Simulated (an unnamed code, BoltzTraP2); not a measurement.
**Strain and the band edges of LuAs (invented, zincblende type)**

What does a small strain do to the gap and valleys of LuAs (invented, zincblende type)? The cell was relaxed beforehand at this level; its volume lies 34.6 % under that of the starting entry.

Main program and level: unnamed code; DFT LDA, scalar-relativistic, plane waves, PAW.

**1. The starting structure**

It takes space group F-43m (No. 216, cubic). Conventional cell: a = 6.196 Å, b = 6.196 Å, c = 6.196 Å, α = 90.00°, β = 90.00°, γ = 90.00°. Nearest to Lu lie 4 As at 2.68 Å. Nearest to As lie 4 Lu at 2.68 Å. Farther neighbours are not listed.

**2. Tight relaxation**

The runs that follow take small differences, which need a base closer to rest than an ordinary relaxation gives.

File input.yaml:

```yaml
crystal:
  lattice:
    - [0.0, 3.0979231816, 3.0979231816]
    - [3.0979231816, 0.0, 3.0979231816]
    - [3.0979231816, 3.0979231816, 0.0]
  atoms:
    - { symbol: Lu, position: [0.0, 0.0, 0.0] }
    - { symbol: As, position: [0.75, 0.75, 0.75] }
kpoints:
  mp_grid: { grid: [8, 8, 8] }
hamiltonian:
  xc: lda
scf:
  occupations: { method: fixed }
output:
  forces: true
  stress: true
  eigenvalues: true
relax:
  adjacent_minimum: "off"
  f_tol: 0.001
  max_steps: 60
  cell: { stress_tol: 0.01 }
```

Command:

```sh
$ dft run input.yaml --threads 2 --pin off --max-ram 5120MiB --backend cpu --events-out ev --progress --plain --runs-dir out
```

Numbers of over 12 decimals in the logs are rounded to 6 here.

Log:

```text
Engine: dft, aarch64-unknown-linux-gnu
Pseudopotentials: kind: paw
Pseudopotential: Lu, paw, valence charge 25, recommended cutoff 420 eV (normal), Lu.paw
Pseudopotential: As, paw, valence charge 15, recommended cutoff 420 eV (normal), As.paw
Functional definition: SPW92
  exchange = slater_x
  correlation = pw_c
Crystal: 2 atoms, lattice volume = 59.462 Å³
Basis set: ecut = 420 eV, 1211 PW (Γ)
[...]
--- Relaxed structure (3 steps of the walk, 3 accepted, 1 SCFs on fresh bases) ---
  F+E_penalty+E_count = -19268.37173333 eV   max|allowed force component| = 1.261e-16 eV/Å   (the final SCF, on the basis selected at the relaxed cell)
  cell:  # Å, volume = 59.4203 Å³
    - [0, 3.097192, 3.097192]
    - [3.097192, 0, 3.097192]
    - [3.097192, 3.097192, 0]
  atoms:
    - { symbol: Lu, position: [0, 0, 0] }
    - { symbol: As, position: [0.75, 0.75, 0.75] }
[key lines of the parts left out:]
SCF converged after 6 iterations
Free energy (F): -19268.371733 eV
Fermi energy:    8.196917 eV
P = ⅓ Tr σ = -0.0002 GPa (-0.002 kbar)
```

Wall time 10 s (2 threads of Arm Neoverse V2, shared host); peak memory 0.37 GiB; 20 s of CPU time.

Little changed from the start: no atom moved by 0.005 Å and no cell edge by 0.1 %.

Numbers from this step:

```
free energy                         : -19268.3717 eV
pressure                            : -2.46e-4 GPa
energy per atom                     : -9634.1859 eV
volume per atom                     : 29.71 Å³
VBM k                               : 0, -0.5, -0.5
CBM k                               : 0, -0.5, -0.5
gap on the ground-state mesh        : 1.466 eV
direct gap on the ground-state mesh : 1.466 eV
```

**3. Curvature at the band edges**

The curvature is taken from levels at small steps around each extremum, in 13 directions and at two step lengths.

File input.yaml:

```yaml
crystal:
  lattice:
    - [0.0, 3.0971923875, 3.0971923875]
    - [3.0971923875, 0.0, 3.0971923875]
    - [3.0971923875, 3.0971923875, 0.0]
  atoms:
    - { symbol: Lu, position: [0.0, 0.0, 0.0] }
    - { symbol: As, position: [0.75, 0.75, 0.75] }
kpoints:
  mp_grid: { grid: [8, 8, 8] }
hamiltonian:
  xc: lda
scf:
  occupations: { method: gaussian, width: 0.01 }
  n_extra_bands: 8
output:
  eigenvalues: true
  eigenstates:
    kpoints:
      - [0.0, -0.5, -0.5]
      - [0.0, -0.496056532, -0.496056532]
      - [0.003943468, -0.5, -0.496056532]
      - [0.003943468, -0.496056532, -0.5]
      - [0.002788453, -0.497211547, -0.494423094]
      - [-0.002788453, -0.497211547, -0.5]
      - [0.002788453, -0.494423094, -0.497211547]
      - [-0.002788453, -0.5, -0.497211547]
      [... 98 more points cut here ...]
checkpoint:
  read: start.run
  write: ck
  compress: false
  write_wavefunctions: false
  write_every: 100000
```

Log:

```text
[...]
Crystal: 2 atoms, lattice volume = 59.420 Å³
Basis set: ecut = 420 eV, 1211 PW (Γ)
Bands: 28, of which v1, the nominal top of the filled ones, is band 20 counted from 1 (19 counted from 0)
Symmetry: 24 space group operations
[...]
k-points: 29 of 512 (time reversal used)
[...]
--- Band table (eV; the first three rows and the last of 29) ---
  k-point 0: bands = [... 16 lower, 4.2094, 7.4352, 7.4352, 7.4352, 10.7826, 11.8231, 11.8231, 15.8729, ... 4 higher]
  k-point 1: bands = [... 16 lower, 4.2117, 7.0366, 7.4934, 7.4934, 11.4564, 11.7147, 11.7147, 15.2374, ... 4 higher]
  k-point 2: bands = [... 16 lower, 4.2151, 6.4068, 7.6168, 7.6168, 11.6427, 11.6427, 12.5789, 13.8034, ... 4 higher]
  k-point 28: bands = [... 16 lower, 4.2156, 6.5288, 6.6988, 8.0766, 9.8633, 11.7449, 12.4815, 13.2534, ... 4 higher]
[key lines of the parts left out:]
SCF converged after 2 iterations
Free energy (F): -19268.371733 eV
Fermi energy:    8.930030 eV
```

The job ended after 9.5 s (2 threads; peak memory 0.35 GiB).

This step gave:

```yaml
gap: 1.466 eV
least_direct_gap_at_the_extrema: 1.466 eV
```

Principal masses from central differences at 0.008 and 0.03 1/Å; none where several bands meet, where no mass tensor could be fitted or where the gap at the point is too small for a parabola. Band extrema:

| band | point | k1 | k2 | k3 | valleys in the zone | degeneracy | E - E_VBM (eV) | direct gap there (eV) | m1 (m_e) | m2 (m_e) | m3 (m_e) | DOS mass of one valley (m_e) | conductivity mass (m_e) | non-parabolicity (1/eV) |
| --- | --- | --- | --- | --- | --- | --- | --- | --- | --- | --- | --- | --- | --- | --- |
| conduction | X | 0 | -0.5 | -0.5 | 3 | 1 | 1.466 | 1.466 | 1.65 | 1.84 | 1.84 | 1.77 | 1.77 | - |
| valence | X | 0 | -0.5 | -0.5 | 3 | 2 | 0 | 1.466 | - | - | - | - | - | - |

The refined gap is 1.466 eV, within a few meV of the value on the ground-state mesh. Spin–orbit coupling is left out, and with these heavy atoms it can move the edges and change the masses.

**4. Strained cell: uniform, +0.5 %**

Uniform scaling of the cell gives the volume potentials and the stiffness against it.

The cell differs from the one that the last finished run ended in (a 4.380 → 4.402 Å, b 4.380 → 4.402 Å, c 4.380 → 4.402 Å).

File input.yaml:

```yaml
crystal:
  lattice:
    - [0.0, 3.1126783495, 3.1126783495]
    - [3.1126783495, 0.0, 3.1126783495]
    - [3.1126783495, 3.1126783495, 0.0]
  atoms:
    - { symbol: Lu, position: [0.0, 0.0, 0.0] }
    - { symbol: As, position: [0.75, 0.75, 0.75] }
kpoints:
  mp_grid: { grid: [6, 6, 6] }
hamiltonian:
  xc: lda
scf:
  occupations: { method: gaussian, width: 0.01 }
  n_extra_bands: 7
output:
  forces: true
  stress: true
  eigenvalues: true
  eigenstates:
    kpoints:
      - [0.0, 0.5, 0.5]
      - [0.5, 0.0, 0.5]
      - [0.5, 0.5, 0.0]
      - [0.0, 0.5, 0.5]
      - [0.5, 0.0, 0.5]
      - [0.5, 0.5, 0.0]
  write_potential: true
  volumetric_format: npy
```

Log:

```text
[...]
Crystal: 2 atoms, lattice volume = 60.316 Å³
Basis set: ecut = 420 eV, 1243 PW (Γ)
Bands: 27, of which v1, the nominal top of the filled ones, is band 20 counted from 1 (19 counted from 0)
Symmetry: 24 space group operations
[...]
k-points: 16 of 216 (time reversal used)
[...]
k-point 0: bands = [... 16 lower, 3.9854, 7.2746, 7.2746, 7.2746, 10.5387, 11.6219, 11.6219, 15.6250, ... 3 higher]
  k-point 1: bands = [... 16 lower, 3.9889, 6.6572, 7.3691, 7.3691, 11.4693, 11.4693, 11.6111, 14.5250, ... 3 higher]
  k-point 2: bands = [... 16 lower, 3.9883, 5.9449, 7.5183, 7.5183, 11.5749, 11.5749, 12.1996, 13.1736, ... 3 higher]
  k-point 15: bands = [... 16 lower, 3.9898, 5.9185, 7.1060, 7.9167, 9.6470, 11.4434, 12.3131, 12.9660, ... 3 higher]
[key lines of the parts left out:]
SCF converged after 6 iterations
Free energy (F): -19268.369193 eV
Fermi energy:    8.752187 eV
P = ⅓ Tr σ = -0.8614 GPa (-8.614 kbar)
```

Run time: 2.7 s. Hardware: 2 threads; peak memory 0.33 GiB.

From the run's Fermi level; bands 1 to 20 are filled. Levels at the listed points:

| k1 | k2 | k3 | band 18 (eV) | band 19 (eV) | band 20 (eV) | band 21 (eV) | band 22 (eV) | band 23 (eV) |
| --- | --- | --- | --- | --- | --- | --- | --- | --- |
| 0 | 0.5 | 0.5 | -3.278 | -0.7441 | -0.7441 | 0.744 | 2.324 | 3.954 |
| 0.5 | 0 | 0.5 | -3.278 | -0.7441 | -0.7441 | 0.744 | 2.324 | 3.954 |
| 0.5 | 0.5 | 0 | -3.278 | -0.7441 | -0.7441 | 0.744 | 2.324 | 3.954 |
| 0 | 0.5 | 0.5 | -3.278 | -0.7441 | -0.7441 | 0.744 | 2.324 | 3.954 |
| 0.5 | 0 | 0.5 | -3.278 | -0.7441 | -0.7441 | 0.744 | 2.324 | 3.954 |
| 0.5 | 0.5 | 0 | -3.278 | -0.7441 | -0.7441 | 0.744 | 2.324 | 3.954 |

The pressure is -0.86 GPa.

The run ends at a pressure of -0.86 GPa.

**5. Strained cell: uniform, -0.5 %**

The same strain reversed: the difference of the two runs gives the linear term.

The cell differs from the one that the last finished run ended in (a 4.402 → 4.358 Å, b 4.402 → 4.358 Å, c 4.402 → 4.358 Å).

Edit input.yaml of step 4 so:

```diff
@@ -2,5 +2,5 @@
   lattice:
-    - [0.0, 3.1126783495, 3.1126783495]
-    - [3.1126783495, 0.0, 3.1126783495]
-    - [3.1126783495, 3.1126783495, 0.0]
+    - [0.0, 3.0817064256, 3.0817064256]
+    - [3.0817064256, 0.0, 3.0817064256]
+    - [3.0817064256, 3.0817064256, 0.0]
   atoms:
```

Log:

```text
[...]
Crystal: 2 atoms, lattice volume = 58.533 Å³
Basis set: ecut = 420 eV, 1139 PW (Γ)
Bands: 27, of which v1, the nominal top of the filled ones, is band 20 counted from 1 (19 counted from 0)
Symmetry: 24 space group operations
[...]
k-points: 16 of 216 (time reversal used)
[...]
k-point 0: bands = [... 16 lower, 4.4379, 7.5991, 7.5991, 7.5991, 11.0309, 12.0278, 12.0278, 16.1240, ... 3 higher]
  k-point 1: bands = [... 16 lower, 4.4406, 6.9811, 7.6989, 7.6989, 11.8671, 11.8671, 12.1147, 15.0533, ... 3 higher]
  k-point 2: bands = [... 16 lower, 4.4412, 6.2644, 7.8556, 7.8556, 11.9789, 11.9789, 12.6570, 13.6935, ... 3 higher]
  k-point 15: bands = [... 16 lower, 4.4448, 6.2347, 7.4537, 8.2961, 9.9876, 11.8679, 12.7579, 13.4236, ... 3 higher]
[key lines of the parts left out:]
SCF converged after 6 iterations
Free energy (F): -19268.369155 eV
Fermi energy:    9.111644 eV
P = ⅓ Tr σ = 0.9144 GPa (9.144 kbar)
```

Run time: 2.5 s. Hardware: 2 threads; peak memory 0.32 GiB.

From the run's Fermi level; bands 1 to 20 are filled. Levels at the listed points:

| k1 | k2 | k3 | band 18 (eV) | band 19 (eV) | band 20 (eV) | band 21 (eV) | band 22 (eV) | band 23 (eV) |
| --- | --- | --- | --- | --- | --- | --- | --- | --- |
| 0 | 0.5 | 0.5 | -3.337 | -0.7216 | -0.7216 | 0.7216 | 2.397 | 4.047 |
| 0.5 | 0 | 0.5 | -3.337 | -0.7216 | -0.7216 | 0.7216 | 2.397 | 4.047 |
| 0.5 | 0.5 | 0 | -3.337 | -0.7216 | -0.7216 | 0.7216 | 2.397 | 4.047 |
| 0 | 0.5 | 0.5 | -3.337 | -0.7216 | -0.7216 | 0.7216 | 2.397 | 4.047 |
| 0.5 | 0 | 0.5 | -3.337 | -0.7216 | -0.7216 | 0.7216 | 2.397 | 4.047 |
| 0.5 | 0.5 | 0 | -3.337 | -0.7216 | -0.7216 | 0.7216 | 2.397 | 4.047 |

The pressure is 0.91 GPa.

The run ends at a pressure of 0.91 GPa.

**6. Strained cell: along z, +0.5 %**

A stretch along z lowers the symmetry: it can split degenerate edges and shift valleys on the z axis against those on x and y.

The cell differs from the one that the last finished run ended in (a 4.358 → 4.391 Å, b 4.358 → 4.391 Å, c 4.358 → 4.380 Å).

Edit input.yaml of step 5 so:

```diff
@@ -2,5 +2,5 @@
   lattice:
-    - [0.0, 3.0817064256, 3.0817064256]
-    - [3.0817064256, 0.0, 3.0817064256]
-    - [3.0817064256, 3.0817064256, 0.0]
+    - [0.0, 3.0971923875, 3.1126783495]
+    - [3.0971923875, 0.0, 3.1126783495]
+    - [3.0971923875, 3.0971923875, 0.0]
   atoms:
```

Log:

```text
[...]
Crystal: 2 atoms, lattice volume = 59.717 Å³
Basis set: ecut = 420 eV, 1219 PW (Γ)
Bands: 27, of which v1, the nominal top of the filled ones, is band 20 counted from 1 (19 counted from 0)
Symmetry: 8 space group operations
[...]
k-points: 30 of 216 (time reversal used)
[...]
k-point 0: bands = [... 16 lower, 4.1345, 7.3759, 7.3844, 7.3844, 10.7007, 11.7376, 11.7744, 15.7622, ... 3 higher]
  k-point 1: bands = [... 16 lower, 4.1382, 6.7639, 7.4733, 7.4823, 11.5848, 11.6148, 11.7787, 14.6991, ... 3 higher]
  k-point 2: bands = [... 16 lower, 4.1380, 6.0500, 7.6207, 7.6383, 11.7026, 11.7136, 12.3506, 13.3449, ... 3 higher]
  k-point 29: bands = [... 16 lower, 4.1407, 5.5625, 8.1470, 8.1470, 9.5987, 11.2212, 12.8571, 12.9531, ... 3 higher]
[key lines of the parts left out:]
SCF converged after 6 iterations
Free energy (F): -19268.371340 eV
Fermi energy:    8.872886 eV
P = ⅓ Tr σ = -0.2947 GPa (-2.947 kbar)
```

It took 4.1 s on 2 threads; peak memory 0.36 GiB; 7.7 s of CPU time.

From the run's Fermi level; bands 1 to 20 are filled. Levels at the listed points:

| k1 | k2 | k3 | band 18 (eV) | band 19 (eV) | band 20 (eV) | band 21 (eV) | band 22 (eV) | band 23 (eV) |
| --- | --- | --- | --- | --- | --- | --- | --- | --- |
| 0 | 0.5 | 0.5 | -3.294 | -0.7496 | -0.7422 | 0.7388 | 2.344 | 3.982 |
| 0.5 | 0 | 0.5 | -3.294 | -0.7496 | -0.7422 | 0.7388 | 2.344 | 3.982 |
| 0.5 | 0.5 | 0 | -3.31 | -0.7259 | -0.7259 | 0.7258 | 2.348 | 3.984 |
| 0 | 0.5 | 0.5 | -3.294 | -0.7496 | -0.7422 | 0.7388 | 2.344 | 3.982 |
| 0.5 | 0 | 0.5 | -3.294 | -0.7496 | -0.7422 | 0.7388 | 2.344 | 3.982 |
| 0.5 | 0.5 | 0 | -3.31 | -0.7259 | -0.7259 | 0.7258 | 2.348 | 3.984 |

At this level the gap is 1.45 eV on the k-mesh of the self-consistent run, which can miss the band edges.

**7. Strained cell: along z, -0.5 %**

The opposite sign, so that central differences cancel the even orders.

The cell differs from the one that the last finished run ended in (a 4.391 → 4.369 Å, b 4.391 → 4.369 Å, γ 59.8 → 60.2°).

Edit input.yaml of step 6 so:

```diff
@@ -2,4 +2,4 @@
   lattice:
-    - [0.0, 3.0971923875, 3.1126783495]
-    - [3.0971923875, 0.0, 3.1126783495]
+    - [0.0, 3.0971923875, 3.0817064256]
+    - [3.0971923875, 0.0, 3.0817064256]
     - [3.0971923875, 3.0971923875, 0.0]
```

Log:

```text
[...]
Crystal: 2 atoms, lattice volume = 59.123 Å³
Basis set: ecut = 420 eV, 1163 PW (Γ)
Bands: 27, of which v1, the nominal top of the filled ones, is band 20 counted from 1 (19 counted from 0)
Symmetry: 8 space group operations
[...]
k-points: 30 of 216 (time reversal used)
[...]
k-point 0: bands = [... 16 lower, 4.2853, 7.4870, 7.4870, 7.4953, 10.8648, 11.8723, 11.9102, 15.9424, ... 3 higher]
  k-point 1: bands = [... 16 lower, 4.2888, 6.8719, 7.5832, 7.5923, 11.7186, 11.7462, 11.9465, 14.8752, ... 3 higher]
  k-point 2: bands = [... 16 lower, 4.2889, 6.1565, 7.7330, 7.7507, 11.8374, 11.8481, 12.5031, 13.5182, ... 3 higher]
  k-point 29: bands = [... 16 lower, 4.2918, 5.6841, 8.2475, 8.2475, 9.7285, 11.3603, 13.0045, 13.1083, ... 3 higher]
[key lines of the parts left out:]
SCF converged after 6 iterations
Free energy (F): -19268.371344 eV
Fermi energy:    8.993313 eV
P = ⅓ Tr σ = 0.2971 GPa (2.971 kbar)
```

The job ended after 4 s (2 threads; peak memory 0.35 GiB).

From the run's Fermi level; bands 1 to 20 are filled. Levels at the listed points:

| k1 | k2 | k3 | band 18 (eV) | band 19 (eV) | band 20 (eV) | band 21 (eV) | band 22 (eV) | band 23 (eV) |
| --- | --- | --- | --- | --- | --- | --- | --- | --- |
| 0 | 0.5 | 0.5 | -3.325 | -0.7294 | -0.7219 | 0.7219 | 2.371 | 4.014 |
| 0.5 | 0 | 0.5 | -3.325 | -0.7294 | -0.7219 | 0.7219 | 2.371 | 4.014 |
| 0.5 | 0.5 | 0 | -3.309 | -0.7458 | -0.7458 | 0.7352 | 2.367 | 4.011 |
| 0 | 0.5 | 0.5 | -3.325 | -0.7294 | -0.7219 | 0.7219 | 2.371 | 4.014 |
| 0.5 | 0 | 0.5 | -3.325 | -0.7294 | -0.7219 | 0.7219 | 2.371 | 4.014 |
| 0.5 | 0.5 | 0 | -3.309 | -0.7458 | -0.7458 | 0.7352 | 2.367 | 4.011 |

The run ends at a pressure of 0.30 GPa.

**8. Strained cell: shear along [111], +0.5 %**

A shear along [111] gives the trigonal potential and C44. The ions follow it, since the sublattices can shift against each other.

The cell differs from the one that the last finished run ended in (a 4.369 → 4.402 Å, b 4.369 → 4.402 Å, c 4.380 → 4.402 Å, α 59.9 → 59.3°, β 59.9 → 59.3°, γ 60.2 → 59.3°).

input.yaml, the sections that differ from step 7:

```yaml
crystal:
  lattice:
    - [0.0309719239, 3.1126783495, 3.1126783495]
    - [3.1126783495, 0.0309719239, 3.1126783495]
    - [3.1126783495, 3.1126783495, 0.0309719239]
  atoms:
    - { symbol: Lu, position: [0.0, 0.0, 0.0] }
    - { symbol: As, position: [0.75, 0.75, 0.75] }
relax:
  adjacent_minimum: "off"
  f_tol: 0.002
  max_steps: 30
# kpoints, hamiltonian, scf, output: as in step 7
```

Log:

```text
[...]
k-point 31: bands = [... 16 lower, 4.2108, 5.8282, 7.7819, 7.7819, 11.6092, 12.2099, 12.2099, 13.4785, ... 3 higher]
--- Relaxed structure (4 steps of the walk, 3 accepted, 0 SCFs on fresh bases) ---
  F+E_penalty+E_count = -19268.37101784 eV   max|allowed force component| = 4.841e-5 eV/Å
  atoms:
    - { symbol: Lu, position: [-0.00108433, -0.00108433, -0.00108433] }
    - { symbol: As, position: [0.751084, 0.751084, 0.751084] }
[key lines of the parts left out:]
SCF converged after 5 iterations
Free energy (F): -19268.371018 eV
Fermi energy:    8.947911 eV
P = ⅓ Tr σ = -0.0113 GPa (-0.113 kbar)
```

The job ended after 15 s (2 threads; peak memory 0.37 GiB; 29 s of CPU time).

[end of part 1 of 2]

[Launcher and loader lines and one remark on files are left out of these logs.]

[Logs are printed without paths, hosts, clocks, repeated set-up lines and the standing remarks that a program may print on its own settings, such as how far it seeks lower states.]

[Hosts, paths, dates, database ids (printed as entryN), source tags and the programs' standing remarks are cut or masked in the printed files.]
